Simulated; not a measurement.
# TaN/SiC/TaC: conductance against the thickness of the layer, part 4 of 7

How fast does the current through TaN/SiC/TaC fall with each added layer? The lower electrode is TaN rock salt(111), the upper one TaC rock salt(111); the barrier is SiC wurtzite(0001) (whole bilayers). In the first transport cell, after relaxation, the nearest pair of electrode and barrier is Ta–C at 2.12 Å, along the normal, at the lower face and C–Si at 1.87 Å, along the normal, at the upper one. All share a net of side 3.108 Å, which strains the lower electrode by -0.6 %, the upper one by -1.9 % and the barrier by +0.6 %, against typed lattice constants near PBE's. The first steps treat the bulk electrodes alone.

PBE DFT, plane waves, PAW files (the session's first sound run).

So far, transmission at the Fermi level (a spin, zone mean): step 5 (T(E) of the junction) 0.00578. Also channels of the lower lead: step 5 1.88.

## Step 6: Conductance, atomic planes in the barrier 4, gap between the electrodes 7.15 Å

Level of this step: PBE DFT, plane waves, PAW files; ballistic transmission by layer matching between semi-infinite leads.

System of this step: TaN/SiC/TaC. The cell holds 34 atoms: 15 Ta, 7 N, 10 C and 2 Si. Its edges and angles: a = 3.108 Å, b = 3.108 Å, c = 57.344 Å, α = 90.0°, β = 90.0°, γ = 120.0°. Regions: left electrode, 15 atoms (8 Ta and 7 N); barrier, 4 atoms (2 C and 2 Si); right electrode, 15 atoms (8 C and 7 Ta). Vacuum lies along c.

The conductance needs T(E) within ten thermal energies of the Fermi level, on steps under 1.5 kT, and a finer mesh (30×30), since the current can rest on few wavevectors.

File input.yaml:

```yaml
crystal:
  lattice:
    - [3.108, 0.0, 0.0]
    - [-1.554, 2.691606955, 0.0]
    - [0.0, 0.0, 57.3436865634]
  atoms:
    - { symbol: Ta, position: [0.33333333, 0.66666667, 0.1220709797] }
    - { symbol: "N", position: [0.66666667, 0.33333333, 0.1444352124] }
    - { symbol: Ta, position: [0.0, 0.0, 0.1667994451] }
    - { symbol: "N", position: [0.33333333, 0.66666667, 0.1891636778] }
    - { symbol: Ta, position: [0.66666667, 0.33333333, 0.2115279105] }
    - { symbol: "N", position: [0.0, 0.0, 0.2338921432] }
    - { symbol: Ta, position: [0.33333333, 0.66666667, 0.2562563758] }
    - { symbol: "N", position: [0.66666667, 0.33333333, 0.2786206085] }
    - { symbol: Ta, position: [0.0, 0.0, 0.3009848412] }
    - { symbol: "N", position: [0.33333333, 0.66666667, 0.3233490739] }
    - { symbol: Ta, position: [0.66666667, 0.33333333, 0.3457133066] }
    - { symbol: "N", position: [0.0, 0.0, 0.3680775393] }
    - { symbol: Ta, position: [0.33333333, 0.66666667, 0.390441772] }
    - { symbol: "N", position: [0.66666667, 0.33333333, 0.4128060046] }
    - { symbol: Ta, position: [0.0, 0.0, 0.4363564393] }
    - { symbol: C, position: [0.0, 0.0, 0.4733526125] }
    - { symbol: Si, position: [0.33333333, 0.66666667, 0.4837629158] }
    - { symbol: C, position: [0.33333333, 0.66666667, 0.5172114231] }
    - { symbol: Si, position: [0.0, 0.0, 0.5284142581] }
    - { symbol: C, position: [0.0, 0.0, 0.5609705879] }
    - { symbol: Ta, position: [0.33333333, 0.66666667, 0.5811827669] }
    - { symbol: C, position: [0.66666667, 0.33333333, 0.6040094017] }
    - { symbol: Ta, position: [0.0, 0.0, 0.6268360366] }
    - { symbol: C, position: [0.33333333, 0.66666667, 0.6496626715] }
    - { symbol: Ta, position: [0.66666667, 0.33333333, 0.6724893064] }
    - { symbol: C, position: [0.0, 0.0, 0.6953159413] }
    - { symbol: Ta, position: [0.33333333, 0.66666667, 0.7181425761] }
    - { symbol: C, position: [0.66666667, 0.33333333, 0.740969211] }
    - { symbol: Ta, position: [0.0, 0.0, 0.7637958459] }
    - { symbol: C, position: [0.33333333, 0.66666667, 0.7866224808] }
    - { symbol: Ta, position: [0.66666667, 0.33333333, 0.8094491156] }
    - { symbol: C, position: [0.0, 0.0, 0.8322757505] }
    - { symbol: Ta, position: [0.33333333, 0.66666667, 0.8551023854] }
    - { symbol: C, position: [0.66666667, 0.33333333, 0.8779290203] }
kpoints:
  mp_grid: { grid: [12, 12, 1] }
scf:
  occupations: { method: fermi_dirac, width: 0.1 }
  max_iter: 150
hamiltonian:
  xc: pbe
output:
  transmission:
    kmesh: [30, 30]
    e_range: [-0.26, 0.27]
    de: 0.0375
    leads: [[6, 8], [26, 28]]
```

Run with:

```
$ dft run input.yaml --threads 4 --pin off --max-ram 12288MiB --backend cpu --events-out ev --progress --plain --runs-dir out
```

Numbers of over 12 decimals in the logs are rounded to 6 here.

The program printed:

```text
[...]
Crystal: 34 atoms, lattice volume = 479.709 Å³
Basis set: ecut = 420 eV, 9323 PW (Γ)
Bands: 173, of which v1, the nominal top of the filled ones, is band 139 counted from 1 (138 counted from 0)
Symmetry: 6 space group operations
[...]
k-points: 19 of 144 (time reversal used)
[...]
SCF iter   1: F=—  HF=-155467.663631 eV  |F-HF|=—  |Δ(HF+E_count)|=         —  Δρ=1.46e-2  dr2=7.01e1  ethr=1.77e-3  ⟨swp⟩=7.9  Hψ=15743  notcnv=0  defer=5
[...]
SCF iter  10: F=-155467.070309 eV  HF=-155467.070309 eV  |F-HF|=3.38e-8  |Δ(HF+E_count)|=   5.12e-9  Δρ=8.67e-7  dr2=3.72e-8  ethr=3.60e-11  ⟨swp⟩=11.5  Hψ=10450  notcnv=0
SCF 1 converged in 10 iterations: F = -155467.070309 eV  dr2 = 3.72e-8
[...]
transmission: 413 of 4095 steps passed
transmission: 826 of 4095 steps passed
[...]
transmission: 4095 of 4095 steps passed
SCF converged after 10 iterations
Free energy (F): -155467.070309 eV
[...]
Internal energy: -155466.620954 eV  (E = F + TS)
E sigma→0 (E₀):  -155466.845631 eV
Entropy (-TS):   -0.449355 eV (-13.216 meV/atom)
Fermi energy:    13.504309 eV
[...]
--- Band table (eV; the first three rows and the last of 19) ---
  k-point 0: bands = [... 135 lower, 12.8301, 13.0218, 13.0517, 13.1722, 13.1722, 13.2319, 13.2319, 13.3006, ... 30 higher]
  k-point 1: bands = [... 135 lower, 12.7449, 12.7803, 12.8098, 12.8351, 13.0191, 13.2617, 13.3501, 13.3648, ... 30 higher]
  k-point 2: bands = [... 135 lower, 12.7141, 12.7544, 12.8736, 13.0103, 13.2769, 13.3164, 13.3523, 13.3633, ... 30 higher]
  k-point 18: bands = [... 135 lower, 13.2693, 13.2977, 13.6692, 14.0410, 14.0689, 14.1556, 14.4878, 14.4941, ... 30 higher]
--- Transmission ---
  basis      : 73 plane waves across, 45 finite elements along
  points     : 91, standing for a mesh of 30 x 30
  filling    : by the input's occupations and mesh, since the crystals that have channels conduct as metals do. If one of these is a semiconductor, that mesh has misplaced its level
[...]
filled         : 19.6 meV under the level at which it is neutral
    channels       : 1.806667e0 a spin
    conductance    : 1.6780e15 S/m² at 300 K; may be off by some 0.0 % by where its bands' edges are placed, 3.5 % from the k-mesh, 0.0 % from the distance to neutral
    slowest decay  : 0.0297 /Å at (0.3333, 0.3333)
[...]
filled         : 17.1 meV under the level at which it is neutral
    channels       : 1.220000e0 a spin
[...]
slowest decay  : 0.1533 /Å at (0.3333, 0.3000)
  junction   : crystal 0 to crystal 1, 17.13 to 41.06 Å
    transmission   : 5.409377e-2 a spin
    conductance    : 5.3876e13 S/m² at 300 K (5.4737e13 on every other point, 5.4208e13 on every other energy)
    error estimate : 0.6 % from the energy spacing and 0.3 % from band edges of the leads and from resonances (wavevectors taken as independent; lower de), 8.6 % from the k-mesh, 18.4 % from the steps of its leads' Hamiltonians or their offsets (lay more layers), 1.0 % from the distance to neutral
    resistance     : 1.7821e-2 Ω µm² beyond half of each lead's own
```

Run time: 2.4 min. Hardware: 4 threads of Arm Neoverse V2, shared host; peak memory 2.5 GiB.

Numbers from this step:

```
free energy                                         : -155467.0703 eV
Fermi energy                                        : 13.50 eV
transmission at the Fermi level (a spin, zone mean) : 0.05409
channels of the lower lead                          : 1.807
channels of the upper lead                          : 1.22
potential step in the lower lead                    : 13.3 meV
ballistic conductance of the lower lead             : 1.68e15 S/m²
ballistic conductance of the upper lead             : 1.13e15 S/m²
junction conductance                                : 5.39e13 S/m²
error estimates by source, in the log's order       : 0.6, 0.3, 8.6, 18.4, 1 %
resistance-area product beyond the leads            : 0.01782 Ω um²
```

One spin. Transmission, zone mean against energy, zero at the Fermi level:

```
energy (eV)  transmission, zone mean
     -0.260                   0.0489
     -0.223                   0.0544
     -0.185                   0.0598
     -0.147                   0.0697
     -0.110                   0.0688
     -0.072                   0.0607
     -0.035                   0.0593
      0.003                   0.0541
      0.040                   0.0574
      0.077                   0.0693
      0.115                   0.0698
      0.152                   0.0734
      0.190                   0.0738
      0.228                   0.0700
      0.265                   0.0772
```

One spin. The open channels, zone mean by energy, zero at the Fermi level:

```
energy (eV)  lower lead  upper lead
     -0.260        1.82        1.15
     -0.223        1.81        1.15
     -0.185        1.82        1.15
     -0.147        1.82        1.15
     -0.110        1.83        1.18
     -0.072        1.83         1.2
     -0.035         1.8        1.22
      0.003        1.81        1.22
      0.040        1.81        1.23
      0.077        1.81        1.25
      0.115        1.87        1.22
      0.152        1.84        1.27
      0.190        1.83        1.25
      0.228        1.82        1.26
      0.265        1.84        1.29
```

Transmission over k1 and k2. At 0.0025 eV from the Fermi level.

Ten even steps from '0' (0.000) to '9' (0.328), each cell a mean:
```
000025100013310000001100011000
000156110001354100000210001100
123696021001116863211200000120
135443021000110344531100000001
001111111111111111111000000000
000011111122221111110000011110
100000121121112112100000011111
131100122211111112211011231000
025211122111111111122112162000
002631112211111111112112065000
000394011111111111111111069100
000066011121111111111211105710
000036021122111111111122111351
100014211012211111111122101133
111111100001122111111122100001
011111000001111112222111110000
000000000011111111222111111110
110000000113323211110111022342
112000001212347940110012069743
000210001200000265210001166200
000011000200000002431000153000
000011000011000000021000021000
```
Columns: k1 (b1) from -0.5 to 0.467; rows upwards: k2 (b2) from -0.5 to 0.467.

G = 5.4e13 S/m² (1/G = 0.0186 Ω µm²). The largest error estimate is 18 %, from the leads' potential steps. In the worse lead the potential repeats within 13 meV, which the program lets pass, though it still puts 18 % of error on the junction's conductance through them. By hand, Landauer's formula with T at one energy: G = (e²/h) ΣT / A = 3.874e-5 S × 0.108 / 8.366 Å² = 5.0e13 S/m², with T summed over both spins. The printed value averages T over the Fermi window and is 1.1 times this.

## Step 7: Conductance on a fine mesh, 38 atoms

System of this step: TaN/SiC/TaC. The cell holds 38 atoms: 15 Ta, 7 N, 12 C and 4 Si. Cell: a = 3.108 Å, b = 3.108 Å, c = 62.413 Å, α = 90.0°, β = 90.0°, γ = 120.0°. Regions: left electrode, 15 atoms (8 Ta and 7 N); barrier, 8 atoms (4 C and 4 Si); right electrode, 15 atoms (8 C and 7 Ta). Vacuum lies along c.

Barrier layers are added or taken out in the middle, and the relaxed faces stay.

File input.yaml:

```yaml
crystal:
  lattice:
    - [3.108, 0.0, 0.0]
    - [-1.554, 2.691606955, 0.0]
    - [0.0, 0.0, 62.4133010212]
  atoms:
    - { symbol: Ta, position: [0.33333333, 0.66666667, 0.1121555804] }
    - { symbol: "N", position: [0.66666667, 0.33333333, 0.1327032446] }
    - { symbol: Ta, position: [0.0, 0.0, 0.1532509087] }
    - { symbol: "N", position: [0.33333333, 0.66666667, 0.1737985729] }
    - { symbol: Ta, position: [0.66666667, 0.33333333, 0.1943462371] }
    - { symbol: "N", position: [0.0, 0.0, 0.2148939013] }
    - { symbol: Ta, position: [0.33333333, 0.66666667, 0.2354415654] }
    - { symbol: "N", position: [0.66666667, 0.33333333, 0.2559892296] }
    - { symbol: Ta, position: [0.0, 0.0, 0.2765368938] }
    - { symbol: "N", position: [0.33333333, 0.66666667, 0.297084558] }
    - { symbol: Ta, position: [0.66666667, 0.33333333, 0.3176322221] }
    - { symbol: "N", position: [0.0, 0.0, 0.3381798863] }
    - { symbol: Ta, position: [0.33333333, 0.66666667, 0.3587275505] }
    - { symbol: "N", position: [0.66666667, 0.33333333, 0.3792752146] }
    - { symbol: Ta, position: [0.0, 0.0, 0.4009127297] }
    - { symbol: C, position: [0.0, 0.0, 0.434903833] }
    - { symbol: Si, position: [0.33333333, 0.66666667, 0.4444685438] }
    - { symbol: C, position: [0.33333333, 0.66666667, 0.4752001456] }
    - { symbol: Si, position: [0.0, 0.0, 0.4852444684] }
    - { symbol: C, position: [0.0, 0.0, 0.5157626789] }
    - { symbol: Si, position: [0.33333333, 0.66666667, 0.5259518996] }
    - { symbol: C, position: [0.33333333, 0.66666667, 0.556426653] }
    - { symbol: Si, position: [0.0, 0.0, 0.5667195208] }
    - { symbol: C, position: [0.0, 0.0, 0.5966314137] }
    - { symbol: Ta, position: [0.33333333, 0.66666667, 0.615201828] }
    - { symbol: C, position: [0.66666667, 0.33333333, 0.636174335] }
    - { symbol: Ta, position: [0.0, 0.0, 0.6571468421] }
    - { symbol: C, position: [0.33333333, 0.66666667, 0.6781193491] }
    - { symbol: Ta, position: [0.66666667, 0.33333333, 0.6990918562] }
    - { symbol: C, position: [0.0, 0.0, 0.7200643632] }
    - { symbol: Ta, position: [0.33333333, 0.66666667, 0.7410368703] }
    - { symbol: C, position: [0.66666667, 0.33333333, 0.7620093773] }
    - { symbol: Ta, position: [0.0, 0.0, 0.7829818844] }
    - { symbol: C, position: [0.33333333, 0.66666667, 0.8039543914] }
    - { symbol: Ta, position: [0.66666667, 0.33333333, 0.8249268985] }
    - { symbol: C, position: [0.0, 0.0, 0.8458994055] }
    - { symbol: Ta, position: [0.33333333, 0.66666667, 0.8668719126] }
    - { symbol: C, position: [0.66666667, 0.33333333, 0.8878444196] }
kpoints:
  mp_grid: { grid: [12, 12, 1] }
scf:
  occupations: { method: fermi_dirac, width: 0.1 }
  max_iter: 150
hamiltonian:
  xc: pbe
output:
  transmission:
    kmesh: [30, 30]
    e_range: [-0.26, 0.27]
    de: 0.0375
    leads: [[6, 8], [30, 32]]
```

The program printed:

```text
[...]
Crystal: 38 atoms, lattice volume = 522.119 Å³
Basis set: ecut = 420 eV, 10145 PW (Γ)
Bands: 185, of which v1, the nominal top of the filled ones, is band 147 counted from 1 (146 counted from 0)
Symmetry: 6 space group operations
[...]
k-points: 19 of 144 (time reversal used)
[...]
SCF iter   1: F=—  HF=-157242.037345 eV  |F-HF|=—  |Δ(HF+E_count)|=         —  Δρ=1.43e-2  dr2=9.20e1  ethr=1.77e-3  ⟨swp⟩=7.6  Hψ=17084  notcnv=0  defer=11
[...]
SCF iter  11: F=-157241.361119 eV  HF=-157241.361119 eV  |F-HF|=9.95e-9  |Δ(HF+E_count)|=   4.89e-9  Δρ=1.06e-6  dr2=1.61e-8  ethr=3.40e-11  ⟨swp⟩=3.1  Hψ=6144  notcnv=0
SCF 1 converged in 11 iterations: F = -157241.361119 eV  dr2 = 1.61e-8
[...]
transmission: 467 of 4641 steps passed
transmission: 930 of 4641 steps passed
[...]
transmission: 4641 of 4641 steps passed
SCF converged after 11 iterations
Free energy (F): -157241.361119 eV
[...]
Internal energy: -157240.908378 eV  (E = F + TS)
E sigma→0 (E₀):  -157241.134748 eV
Entropy (-TS):   -0.452741 eV (-11.914 meV/atom)
Fermi energy:    13.176061 eV
[...]
--- Band table (eV; the first three rows and the last of 19) ---
  k-point 0: bands = [... 143 lower, 12.7578, 12.8070, 12.8070, 12.8454, 12.8454, 12.9079, 12.9079, 12.9903, ... 34 higher]
  k-point 1: bands = [... 143 lower, 12.4472, 12.4890, 12.5136, 12.6931, 12.7442, 12.9447, 13.0335, 13.0418, ... 34 higher]
  k-point 2: bands = [... 143 lower, 12.4258, 12.5296, 12.5457, 12.6831, 12.9495, 13.0084, 13.0168, 13.0363, ... 34 higher]
  k-point 18: bands = [... 143 lower, 12.9356, 12.9697, 13.3394, 13.7099, 13.7409, 13.8258, 14.1599, 14.1657, ... 34 higher]
--- Transmission ---
  basis      : 73 plane waves across, 51 finite elements along
  points     : 91, standing for a mesh of 30 x 30
[...]
filled         : 19.7 meV under the level at which it is neutral
    channels       : 1.806667e0 a spin
[...]
slowest decay  : 0.0297 /Å at (0.3333, 0.3333)
[...]
filled         : 17.5 meV under the level at which it is neutral
    channels       : 1.220000e0 a spin
[...]
slowest decay  : 0.1534 /Å at (0.3333, 0.3000)
  junction   : crystal 0 to crystal 1, 17.13 to 46.13 Å
    transmission   : 6.253983e-3 a spin
[...]
resistance     : 1.5929e-1 Ω µm² beyond half of each lead's own
```

Wall time 3 min (4 threads); peak memory 2.8 GiB; 11 min of CPU time.

Numbers from this step:

| Property | Result |
| --- | --- |
| free energy | -157241.3611 eV |
| Fermi energy | 13.18 eV |
| transmission at the Fermi level (a spin, zone mean) | 0.006254 |
| potential step in the lower lead | 13 meV |
| junction conductance | 6.25e12 S/m² |
| error estimates by source, in the log's order | 1.8, 0.1, 18.4, 18.6, 3.9 % |
| resistance-area product beyond the leads | 0.1593 Ω um² |

One spin. Table of transmission, zone mean by energy, zero at the Fermi level:

```
energy (eV)  transmission, zone mean
     -0.260                  0.00537
     -0.223                  0.00594
     -0.185                  0.00718
     -0.147                  0.00738
     -0.110                  0.00811
     -0.072                  0.00623
     -0.035                  0.00639
      0.003                  0.00625
      0.040                  0.00735
      0.077                  0.00828
      0.115                  0.00854
      0.152                  0.00906
      0.190                   0.0114
      0.228                   0.0135
      0.265                   0.0122
```

One spin. Table of open channels, zone mean by energy, zero at the Fermi level:

```
energy (eV)  lower lead  upper lead
     -0.260        1.82        1.15
     -0.223        1.81        1.13
     -0.185        1.82        1.15
     -0.147        1.82        1.15
     -0.110        1.83        1.18
     -0.072        1.83         1.2
     -0.035         1.8        1.22
      0.003        1.81        1.22
      0.040        1.81        1.23
      0.077        1.81        1.25
      0.115        1.87        1.22
      0.152        1.84        1.27
      0.190        1.83        1.25
      0.228        1.82        1.26
      0.265        1.84        1.29
```

Transmission over k1 and k2. At 0.0025 eV from the Fermi level.

Ten even steps from '_' (0.0000) to '@' (0.0758), each cell a mean:
```
________--..__________..::..________________________________
____..::**::____________..--++::____________________________
..::--**@@==________________++%%**--::..____________________
__....::--::__________________::--::....____________________
____________________________________________________________
____________________________________________________________
____________________________________________________________
::..______________________________________________..::______
__::::..__________________________________________::--______
____--++::__________________....__________________==**______
______==@@::________________......________________==@@::____
______..##==__________________....__________________--**::__
________--::__________________________________________..--..
..______::..______________________________________________..
____________________________________________________________
____________________________________________________________
____________________________________________________________
________________________....::..__________________..::....__
::__________________..::::==##%%--________________==%%**--::
____________________________..--**--..____________--##--..__
__________________________________::::____________..--______
________::__________....______________::__________..::______
```
Columns: k1 (b1) from -0.5 to 0.467; rows upwards: k2 (b2) from -0.5 to 0.467.

G = 6.2e12 S/m² (1/G = 0.160 Ω µm²), 0.12 times the step before of this kind. The largest error estimate is 19 %, from the leads' potential steps. In the worse lead the potential repeats within 13 meV, which the program lets pass, though it still puts 19 % of error on the junction's conductance through them.

[end of part 4 of 7]

[Logs are printed without paths, hosts, clocks, repeated set-up lines and the standing remarks that a program may print on its own settings, such as how far it seeks lower states.]

[Hosts, paths, dates, database ids (printed as entryN), source tags and the programs' standing remarks are cut or masked in the printed files.]
